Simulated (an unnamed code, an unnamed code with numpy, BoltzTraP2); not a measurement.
# Carriers in MgTe2Pb (invented, alpha-NaFeO2 type), part 3 of 3

Aim: where do the bands of MgTe2Pb (invented, alpha-NaFeO2 type) have their extrema, how heavy are electrons and holes, and what Seebeck coefficient follows?

unnamed code; DFT PBEsol, scalar-relativistic, plane waves, PAW.

So far, gap on the ground-state mesh (eV): step 2 (a first look on a coarse mesh) 0.677; step 3 (relaxing cell and atoms) 0.140; step 4 (relaxing cell and atoms, k-mesh 9×9×9, smearing width 0.01 eV) 0.263; step 9 (k-mesh 9×9×9, smearing width 0.01 eV, other band count) 0.263.

**10. Boltzmann transport at constant relaxation time**

The bands are interpolated by star functions and summed on a fine mesh. With rigid bands and one relaxation time τ, the Seebeck coefficient is free of τ and the conductivities scale with it.

This step: DFT PBEsol, scalar-relativistic, plane waves, PAW (unnamed code with numpy post-processing).

Numbers from this step:

```yaml
hole_density_of_states_mass_at_300_k: 0.312 m_e, all valleys
electron_density_of_states_mass_at_300_k: 0.492 m_e, all valleys; rough where light
gap_used: 0.1462 eV
```

Rigid bands, constant relaxation time; rows that the mesh does not resolve are left out; y agrees with x. Transport, by row, the first 40 of 48 rows:

| T (K) | doping (cm^-3, + holes) | mu - E_VBM (eV) | S x (uV/K) | S z (uV/K) | sigma/tau x (1/(Ω m s)) | sigma/tau z (1/(Ω m s)) | kappa_e/tau x (W/(m K s)) | kappa_e/tau z (W/(m K s)) | S² sigma/tau x (W/(m K² s)) | S² sigma/tau z (W/(m K² s)) | R_H, B along z (cm³/C) | Lorenz number (1e-8 V²/K²) | conductivity mass (m_e) | minority/majority carriers | mean S with tau ~ 1/DOS (uV/K) |
| --- | --- | --- | --- | --- | --- | --- | --- | --- | --- | --- | --- | --- | --- | --- | --- |
| 300 | -1.00e21 | 0.5535 | -32.8 | -34.5 | 9.49e19 | 1.40e20 | 6.82e14 | 1.01e15 | 1.02e11 | 1.68e11 | -0.00491 | 2.39 | 0.256 | 2.20e-12 | -16.9 |
| 300 | -3.00e20 | 0.3793 | -61.4 | -70.7 | 3.28e19 | 4.37e19 | 2.32e14 | 3.05e14 | 1.24e11 | 2.19e11 | -0.0155 | 2.34 | 0.232 | 6.20e-9 | -29.3 |
| 300 | -1.00e20 | 0.2853 | -89.6 | -105.5 | 1.25e19 | 1.40e19 | 9.32e13 | 1.11e14 | 1.00e11 | 1.55e11 | -0.0422 | 2.55 | 0.217 | 7.00e-7 | -20.1 |
| 300 | -3.00e19 | 0.2077 | -136.9 | -143 | 4.08e18 | 4.21e18 | 2.79e13 | 3.19e13 | 7.64e10 | 8.60e10 | -0.133 | 2.37 | 0.205 | 4.70e-5 | -82.7 |
| 300 | -1.00e19 | 0.1603 | -211.5 | -214.2 | 1.39e18 | 1.43e18 | 8.89e12 | 9.95e12 | 6.21e10 | 6.55e10 | -0.394 | 2.2 | 0.201 | 8.80e-4 | -159.8 |
| 300 | -3.00e18 | 0.1224 | -301.3 | -300.3 | 4.27e17 | 4.41e17 | 3.33e12 | 3.98e12 | 3.88e10 | 3.97e10 | -1.27 | 2.74 | 0.198 | 0.013 | -242.5 |
| 300 | -1.00e18 | 0.0944 | -343.5 | -323.4 | 1.64e17 | 1.73e17 | 3.09e12 | 4.18e12 | 1.94e10 | 1.81e10 | -3 | 6.88 | - | 0.1 | -245.9 |
| 300 | -1.00e17 | 0.0678 | -205.9 | -128.1 | 8.12e16 | 9.60e16 | 4.81e12 | 6.22e12 | 3.44e9 | 1.58e9 | -3.01 | 20.4 | - | 0.76 | -26.2 |
| 300 | 1.00e17 | 0.0604 | -111.7 | -26.7 | 7.47e16 | 9.33e16 | 5.13e12 | 6.32e12 | 9.33e8 | 66400000 | -1.5 | 22.8 | - | 0.76 | 60.9 |
| 300 | 1.00e18 | 0.0332 | 198.7 | 225.3 | 1.01e17 | 1.48e17 | 3.95e12 | 4.29e12 | 3.97e9 | 7.48e9 | 3.27 | 11.7 | - | 0.098 | 222.5 |
| 300 | 3.00e18 | 0.0032 | 237.4 | 226.2 | 2.39e17 | 3.60e17 | 2.69e12 | 3.15e12 | 1.35e10 | 1.84e10 | 1.95 | 3.4 | 0.306 | 0.011 | 193.8 |
| 300 | 1.00e19 | -0.0411 | 164.7 | 147 | 7.73e17 | 1.11e18 | 5.11e12 | 6.52e12 | 2.10e10 | 2.40e10 | 0.63 | 2.1 | 0.318 | 6.20e-4 | 115 |
| 300 | 3.00e19 | -0.1038 | 99.6 | 82.1 | 2.31e18 | 2.92e18 | 1.55e13 | 1.85e13 | 2.30e10 | 1.97e10 | 0.213 | 2.19 | 0.336 | 1.80e-5 | 56.8 |
| 300 | 1.00e20 | -0.2257 | 52.7 | 37.6 | 7.61e18 | 7.47e18 | 5.44e13 | 5.15e13 | 2.12e10 | 1.06e10 | 0.0644 | 2.35 | 0.373 | 4.90e-8 | 20.1 |
| 300 | 3.00e20 | -0.4106 | 33.2 | 20.8 | 2.13e19 | 1.44e19 | 1.56e14 | 1.06e14 | 2.35e10 | 6.26e9 | 0.0198 | 2.44 | 0.444 | 1.30e-11 | 1.6 |
| 300 | 1.00e21 | -0.6482 | 42.7 | 56 | 5.87e19 | 3.53e19 | 4.71e14 | 3.09e14 | 1.07e11 | 1.11e11 | 0.00362 | 2.73 | 0.554 | 3.90e-16 | -29.3 |
| 600 | -1.00e21 | 0.5455 | -64.1 | -67.3 | 9.38e19 | 1.39e20 | 1.29e15 | 1.88e15 | 3.85e11 | 6.28e11 | -0.00492 | 2.28 | 0.259 | 3.40e-7 | -33.3 |
| 600 | -3.00e20 | 0.3622 | -113.2 | -125.7 | 3.20e19 | 4.32e19 | 4.33e14 | 5.75e14 | 4.10e11 | 6.82e11 | -0.0156 | 2.24 | 0.237 | 3.90e-5 | -53.2 |
| 600 | -1.00e20 | 0.2543 | -166.5 | -186.1 | 1.17e19 | 1.42e19 | 1.67e14 | 2.12e14 | 3.25e11 | 4.93e11 | -0.0441 | 2.41 | 0.224 | 9.50e-4 | -78.5 |
| 600 | -3.00e19 | 0.1657 | -234 | -252.7 | 3.83e18 | 4.37e18 | 6.67e13 | 8.43e13 | 2.10e11 | 2.79e11 | -0.135 | 3.02 | 0.214 | 0.017 | -136.4 |
| 600 | -1.00e19 | 0.1064 | -259.8 | -271.5 | 1.59e18 | 1.80e18 | 5.73e13 | 7.14e13 | 1.07e11 | 1.33e11 | -0.285 | 6.22 | - | 0.14 | -129.2 |
| 600 | -3.00e18 | 0.0702 | -199.4 | -201.3 | 1.01e18 | 1.17e18 | 7.00e13 | 8.46e13 | 4.03e10 | 4.74e10 | -0.289 | 11.7 | - | 0.51 | -42.5 |
| 600 | -1.00e18 | 0.0578 | -154.1 | -153.4 | 9.16e17 | 1.07e18 | 7.44e13 | 8.84e13 | 2.17e10 | 2.51e10 | -0.221 | 13.6 | - | 0.79 | -1.4 |
| 600 | -1.00e17 | 0.0521 | -129.1 | -127.8 | 8.85e17 | 1.04e18 | 7.59e13 | 8.94e13 | 1.48e10 | 1.70e10 | -0.175 | 14.3 | - | 0.98 | 17.5 |
| 600 | 1.00e17 | 0.0508 | -123.3 | -121.9 | 8.79e17 | 1.03e18 | 7.61e13 | 8.96e13 | 1.34e10 | 1.54e10 | -0.163 | 14.4 | - | 0.98 | 21.6 |
| 600 | 1.00e18 | 0.045 | -95.9 | -94.6 | 8.59e17 | 1.02e18 | 7.70e13 | 8.98e13 | 7.90e9 | 9.08e9 | -0.107 | 14.9 | - | 0.79 | 39.7 |
| 600 | 3.00e18 | 0.0321 | -32.8 | -33.5 | 8.46e17 | 1.01e18 | 7.68e13 | 8.79e13 | 9.12e8 | 1.13e9 | 0.0285 | 14.9 | - | 0.5 | 74.4 |
| 600 | 1.00e19 | -0.0079 | 118.3 | 102.7 | 1.06e18 | 1.28e18 | 6.21e13 | 6.78e13 | 1.48e10 | 1.35e10 | 0.297 | 9.43 | - | 0.12 | 125.1 |
| 600 | 3.00e19 | -0.081 | 157.4 | 130.3 | 2.36e18 | 2.70e18 | 4.68e13 | 4.75e13 | 5.86e10 | 4.58e10 | 0.198 | 3.17 | 0.345 | 0.011 | 101.7 |
| 600 | 1.00e20 | -0.2116 | 103 | 75.9 | 7.50e18 | 7.00e18 | 1.07e14 | 9.17e13 | 7.96e10 | 4.03e10 | 0.0634 | 2.32 | 0.384 | 2.80e-4 | 43.9 |
| 600 | 3.00e20 | -0.3959 | 69.8 | 51.3 | 2.09e19 | 1.42e19 | 3.26e14 | 2.39e14 | 1.02e11 | 3.76e10 | 0.0192 | 2.65 | 0.452 | 2.60e-6 | 5.6 |
| 600 | 1.00e21 | -0.6237 | 75 | 100.4 | 5.82e19 | 3.78e19 | 9.39e14 | 7.15e14 | 3.27e11 | 3.80e11 | 0.00355 | 2.8 | 0.549 | 9.70e-9 | -23.9 |
| 900 | -1.00e21 | 0.5309 | -92.1 | -96.4 | 9.18e19 | 1.36e20 | 1.78e15 | 2.60e15 | 7.79e11 | 1.26e12 | -0.00495 | 2.14 | 0.265 | 2.70e-5 | -47.2 |
| 900 | -3.00e20 | 0.334 | -155.2 | -167.8 | 3.09e19 | 4.25e19 | 6.09e14 | 8.20e14 | 7.45e11 | 1.20e12 | -0.0158 | 2.17 | 0.243 | 0.0012 | -80.4 |
| 900 | -1.00e20 | 0.2101 | -216.7 | -236.1 | 1.13e19 | 1.46e19 | 2.77e14 | 3.48e14 | 5.31e11 | 8.11e11 | -0.0436 | 2.69 | 0.231 | 0.017 | -111.5 |
| 900 | -3.00e19 | 0.1119 | -237.9 | -266.2 | 4.48e18 | 5.52e18 | 2.44e14 | 2.78e14 | 2.54e11 | 3.92e11 | -0.0929 | 5.88 | - | 0.16 | -90.5 |
| 900 | -1.00e19 | 0.0631 | -182.3 | -221.7 | 3.07e18 | 3.68e18 | 2.89e14 | 3.18e14 | 1.02e11 | 1.81e11 | -0.0872 | 10.1 | - | 0.5 | -24.9 |
| 900 | -3.00e18 | 0.0428 | -136.9 | -181.9 | 2.77e18 | 3.27e18 | 3.06e14 | 3.34e14 | 5.20e10 | 1.08e11 | -0.062 | 11.9 | - | 0.81 | 7.9 |
| 900 | -1.00e18 | 0.0368 | -121.3 | -168 | 2.71e18 | 3.18e18 | 3.10e14 | 3.38e14 | 3.99e10 | 8.96e10 | -0.0518 | 12.4 | - | 0.93 | 17.3 |
| 900 | -1.00e17 | 0.034 | -113.9 | -161.3 | 2.69e18 | 3.14e18 | 3.11e14 | 3.39e14 | 3.49e10 | 8.18e10 | -0.0468 | 12.5 | - | 0.99 | 21.4 |

Mean of the diagonal. The Seebeck coefficient by p-type doping:

| p-type doping (cm^-3) | 300 K (μV/K) | 600 K (μV/K) | 900 K (μV/K) |
| --- | --- | --- | --- |
| 1.0e17 | -83.4 | -123 | -128 |
| 1.0e18 | 208 | -95.4 | -121 |
| 3.0e18 | 234 | -33 | -104 |
| 1.0e19 | 159 | 113 | -43.3 |
| 3.0e19 | 93.8 | 148 | 83.6 |
| 1.0e20 | 47.7 | 94 | 131 |
| 3.0e20 | 29.1 | 63.7 | 108 |
| 1.0e21 | 47.1 | 83.4 | 112 |

Table of density of states by energy, zero at the valence-band maximum; read off at these points:

| energy (eV) | density of states (states/eV/cell) |
| --- | --- |
| -1.50 | 3.59 |
| -1.40 | 3.64 |
| -1.32 | 3.70 |
| -1.30 | 3.62 |
| -1.20 | 3.02 |
| -1.10 | 2.64 |
| -1.00 | 1.63 |
| -0.90 | 1.62 |
| -0.80 | 1.63 |
| -0.70 | 1.18 |
| -0.60 | 0.395 |
| -0.50 | 0.245 |
| -0.40 | 0.168 |
| -0.30 | 0.116 |
| -0.20 | 0.08 |
| -0.10 | 0.049 |
| 0.00 | 0.005 |
| 0.10 | 0 |
| 0.20 | 0.066 |
| 0.30 | 0.182 |
| 0.40 | 0.368 |
| 0.50 | 0.524 |
| 0.60 | 0.661 |
| 0.70 | 0.826 |
| 0.80 | 0.951 |
| 0.90 | 1.25 |
| 1.00 | 2.05 |
| 1.06 | 2.48 |
| 1.10 | 2.43 |
| 1.20 | 2.36 |
| 1.30 | 2.15 |
| 1.40 | 1.88 |
| 1.50 | 1.9 |
| 1.60 | 2.05 |

The hot, lightly doped rows show conduction by both carriers. Its onset is set by the gap, which a semilocal level does not get right.

Settings: bands on 18×18×18 points, 3247 star functions (5 a point), sums on 120×120×120; no shift of the gap.

The thermal density-of-states mass of electrons, 0.49 mₑ, agrees with 0.48 mₑ from the curvature and the valley count.

**11. BoltzTraP2**

BoltzTraP2 reads the same dense bands, as an independent check.

This step: DFT PBEsol, scalar-relativistic, plane waves, PAW; rigid bands, constant relaxation time (BoltzTraP2 26.3.1).

The run is started by

```bash
$ btp2 -vv -n 2 interpolate -m 5 -e -0.1 -E 0.1 boltztrap.boltztrap
$ btp2 -vv -n 2 integrate interpolation.bt2 250:800:250
```

Numbers of over 12 decimals in the logs are rounded to 6 here.

Log:

```text
[... loader messages cut ...]
INFO    │ successfully loaded a VASP calculation
INFO    │ Fermi energy: 0.330264
INFO    │ Number of independent second-order linear response tensors: 2
INFO    │ Nvalence (before BANDANA) = 56.0
INFO    │ BANDANA output
INFO    │ 22 0.141305 0.235690 True
INFO    │ 23 0.157630 0.274526 True
INFO    │ 24 0.177533 0.276837 True
INFO    │ 25 0.193589 0.288654 True
INFO    │ 26 0.225873 0.290587 True
INFO    │ 27 0.251476 0.327590 True
INFO    │ 28 0.332964 0.397566 True
INFO    │ 29 0.375520 0.434042 True
INFO    │ 30 0.392241 0.450078 True
INFO    │ 31 0.413083 0.503567 True
INFO    │ Nvalence (after BANDANA chops off low and high lying bands) = 12.0
INFO    │ there are 580 irreducible k points in the input
INFO    │ 2900 irreducible k points have been requested
INFO    │ 12 unique rotations
INFO    │ 34800 total k points in the sphere
INFO    │ 3056 irreducible k points have been generated
INFO    │ the interpolation took 1.81 s
INFO    │ about to save the results to <dir>
INFO    │ saving the results took 0.241 s
INFO    │ successfully loaded a BT2 calculation
INFO    │ Fermi energy: 0.330264
INFO    │ sucessfully loaded interpolation.bt2
INFO    │ rebuilding the bands took 1.73 s
INFO    │ computing the DOS took 1.08 s
INFO    │ smoothing the DOS took 0.000908 s
INFO    │ Temperatures: [250. 500. 750.]
INFO    │ Fermi level from DFT: 0.330264
INFO    │ Refined Fermi level: 0.330322
INFO    │ Intrinsic chemical potential for each T: [0.33000828 0.3296686  0.32917441]
INFO    │ Chemical potentials: [0.1633402  0.16373589 0.16413158 0.16452727 0.16492296 0.16531866
INFO    │  ...
INFO    │ computing the FD moments took 0.471 s
INFO    │ trace output file: interpolation.trace
INFO    │ conductivity/seebeck output file: interpolation.condtens
INFO    │ Hall coefficient output file: interpolation.halltens
INFO    │ JSON output file: interpolation.btj
```

Wall time 11 s (2 threads of Arm Neoverse N1, shared host); peak memory 1.7 GiB.

Resolved: 1.6 or more steps of the interpolation mesh to the thermal or Fermi wavevector, and some 400 points in the thermal shell; interpolated between the rows of .condtens and .halltens to the stated doping; y agrees with x. Transport, by row:

| T (K) | doping (cm^-3, + holes) | mu - E_VBM (eV) | S x (uV/K) | S z (uV/K) | sigma/tau x (1/(Ω m s)) | sigma/tau z (1/(Ω m s)) | kappa_e/tau x (W/(m K s)) | kappa_e/tau z (W/(m K s)) | R_H xyz, B along z (cm³/C) | resolved by the mesh |
| --- | --- | --- | --- | --- | --- | --- | --- | --- | --- | --- |
| 250 | -1.00e21 | 0.5541 | -22.8 | -28.9 | 9.37e19 | 1.41e20 | 5.77e14 | 8.42e14 | -0.005 | yes |
| 250 | -3.00e20 | 0.3807 | -45.1 | -59.8 | 3.40e19 | 4.39e19 | 1.92e14 | 2.56e14 | -0.0149 | no |
| 250 | -1.00e20 | 0.2891 | -71 | -88 | 1.23e19 | 1.40e19 | 8.37e13 | 9.23e13 | -0.0435 | no |
| 250 | -3.00e19 | 0.2123 | -124.2 | -121.3 | 4.02e18 | 4.17e18 | 2.31e13 | 2.56e13 | -0.137 | no |
| 250 | -1.00e19 | 0.1668 | -182.1 | -191.3 | 1.38e18 | 1.38e18 | 7.63e12 | 7.60e12 | -0.401 | no |
| 250 | -1.00e18 | 0.1071 | -358.9 | -352 | 1.46e17 | 1.46e17 | 1.13e12 | 1.49e12 | -3.7 | no |
| 250 | 1.00e18 | 0.0234 | 281.1 | 275.2 | 8.01e16 | 1.33e17 | 1.20e12 | 1.37e12 | 5.46 | no |
| 250 | 1.00e19 | -0.0453 | 146.8 | 128 | 7.70e17 | 1.13e18 | 4.06e12 | 5.74e12 | 0.632 | no |
| 250 | 3.00e19 | -0.1058 | 87.1 | 69.6 | 2.31e18 | 3.00e18 | 1.32e13 | 1.59e13 | 0.213 | no |
| 250 | 1.00e20 | -0.2268 | 40.1 | 33.3 | 7.88e18 | 7.46e18 | 4.24e13 | 4.39e13 | 0.0626 | yes |
| 250 | 3.00e20 | -0.4124 | 36.5 | 16.7 | 2.16e19 | 1.46e19 | 1.25e14 | 8.85e13 | 0.0203 | yes |
| 250 | 1.00e21 | -0.6514 | 38.1 | 46.2 | 5.87e19 | 3.49e19 | 3.88e14 | 2.47e14 | 0.00374 | yes |
| 500 | -1.00e21 | 0.5488 | -53.1 | -56.6 | 9.39e19 | 1.40e20 | 1.11e15 | 1.61e15 | -0.00494 | yes |
| 500 | -3.00e20 | 0.3691 | -95.9 | -108.9 | 3.25e19 | 4.34e19 | 3.69e14 | 4.88e14 | -0.0155 | yes |
| 500 | -1.00e20 | 0.2664 | -143.7 | -162.7 | 1.20e19 | 1.42e19 | 1.44e14 | 1.79e14 | -0.0434 | no |
| 500 | -3.00e19 | 0.1827 | -210.6 | -227.5 | 3.87e18 | 4.25e18 | 4.88e13 | 6.07e13 | -0.137 | no |
| 500 | -1.00e19 | 0.1254 | -268.1 | -278.6 | 1.42e18 | 1.53e18 | 2.78e13 | 3.53e13 | -0.36 | no |
| 500 | -1.00e18 | 0.0668 | -185.4 | -164.2 | 5.52e17 | 6.34e17 | 3.70e13 | 4.55e13 | -0.466 | no |
| 500 | 1.00e18 | 0.0455 | -63.8 | -38.5 | 4.86e17 | 5.89e17 | 3.97e13 | 4.64e13 | -0.0195 | no |
| 500 | 1.00e19 | -0.0181 | 172.8 | 157 | 8.63e17 | 1.11e18 | 2.56e13 | 2.75e13 | 0.485 | yes |
| 500 | 3.00e19 | -0.0899 | 146.4 | 122.3 | 2.32e18 | 2.75e18 | 2.89e13 | 3.02e13 | 0.209 | yes |
| 500 | 1.00e20 | -0.2173 | 86.1 | 63.1 | 7.52e18 | 7.15e18 | 8.84e13 | 7.77e13 | 0.0642 | yes |
| 500 | 3.00e20 | -0.4024 | 57.1 | 39.1 | 2.10e19 | 1.43e19 | 2.65e14 | 1.86e14 | 0.0196 | yes |
| 500 | 1.00e21 | -0.6326 | 65 | 87.1 | 5.86e19 | 3.69e19 | 7.91e14 | 5.77e14 | 0.00358 | yes |
| 750 | -1.00e21 | 0.5391 | -78.4 | -82.3 | 9.28e19 | 1.37e20 | 1.56e15 | 2.26e15 | -0.00494 | yes |
| 750 | -3.00e20 | 0.3493 | -135.1 | -148.1 | 3.15e19 | 4.29e19 | 5.21e14 | 6.99e14 | -0.0157 | yes |
| 750 | -1.00e20 | 0.2336 | -195.9 | -215.3 | 1.15e19 | 1.44e19 | 2.09e14 | 2.67e14 | -0.0442 | yes |
| 750 | -3.00e19 | 0.1386 | -249.4 | -270.9 | 3.98e18 | 4.75e18 | 1.24e14 | 1.51e14 | -0.12 | yes |
| 750 | -1.00e19 | 0.0826 | -220.5 | -243.1 | 2.16e18 | 2.55e18 | 1.44e14 | 1.68e14 | -0.161 | no |
| 750 | -1.00e18 | 0.0473 | -133.1 | -158.4 | 1.69e18 | 1.98e18 | 1.65e14 | 1.88e14 | -0.0951 | no |
| 750 | 1.00e18 | 0.0359 | -94.2 | -121 | 1.62e18 | 1.90e18 | 1.68e14 | 1.90e14 | -0.0477 | no |
| 750 | 1.00e19 | 0.0012 | 27.5 | -4.3 | 1.66e18 | 1.90e18 | 1.60e14 | 1.77e14 | 0.0883 | yes |
| 750 | 3.00e19 | -0.0662 | 144.1 | 109 | 2.59e18 | 2.81e18 | 1.15e14 | 1.21e14 | 0.156 | yes |
| 750 | 1.00e20 | -0.1999 | 125.3 | 94.2 | 7.42e18 | 6.72e18 | 1.48e14 | 1.28e14 | 0.0621 | yes |
| 750 | 3.00e20 | -0.3833 | 91.3 | 74.2 | 2.06e19 | 1.42e19 | 4.21e14 | 3.34e14 | 0.0189 | yes |
| 750 | 1.00e21 | -0.6089 | 88.7 | 117.8 | 5.75e19 | 3.89e19 | 1.14e15 | 9.22e14 | 0.00351 | yes |

**12. Summary of results**

```json
{
  "gap": "0.146 eV, indirect",
  "valence-band maximum": "T",
  "conduction-band minimum": "L",
  "electron masses (mₑ)": "0.122, 0.189, 0.516",
  "electron valleys": "3",
  "hole masses (mₑ)": "0.197, 0.381, 0.381",
  "Seebeck coefficient at 300 K, n-type 1e19 cm⁻³ (x, y, z)": "-212, -212, -214 µV/K",
  "Seebeck coefficient at 300 K, p-type 1e19 cm⁻³ (x, y, z)": "165, 165, 147 µV/K"
}
```

**Reading.** MgTe2Pb (invented, alpha-NaFeO2 type) has an indirect gap of 0.15 eV at this level, from T to L, with conductivity masses of 0.20 mₑ (from the curvature) for electrons and 0.29 mₑ for holes. The conduction valley is strongly anisotropic: its heaviest mass is 4.2 times its lightest. A second conduction valley lies only 0.141 eV higher and fills at high doping or temperature. At 1e20 cm⁻³ and 300 K the power factor over τ is larger for electrons, by a factor of 6.7; equal relaxation times are assumed, which favours heavy bands. At low doping and high temperature, carriers excited across this gap cut the Seebeck coefficient and raise the Lorenz number. Semilocal functionals usually give gaps that are too small, and light masses that are too light along with them. Spin–orbit coupling is left out, which can shift and split bands of the heavier elements. The structure was built on a prototype and is not known to exist; its stability against other structures was not tested.

[Launcher and loader lines and one remark on files are left out of these logs.]

[Logs are printed without paths, hosts, clocks, repeated set-up lines and the standing remarks that a program may print on its own settings, such as how far it seeks lower states.]

[Hosts, paths, dates, database ids (printed as entryN), source tags and the programs' standing remarks are cut or masked in the printed files.]
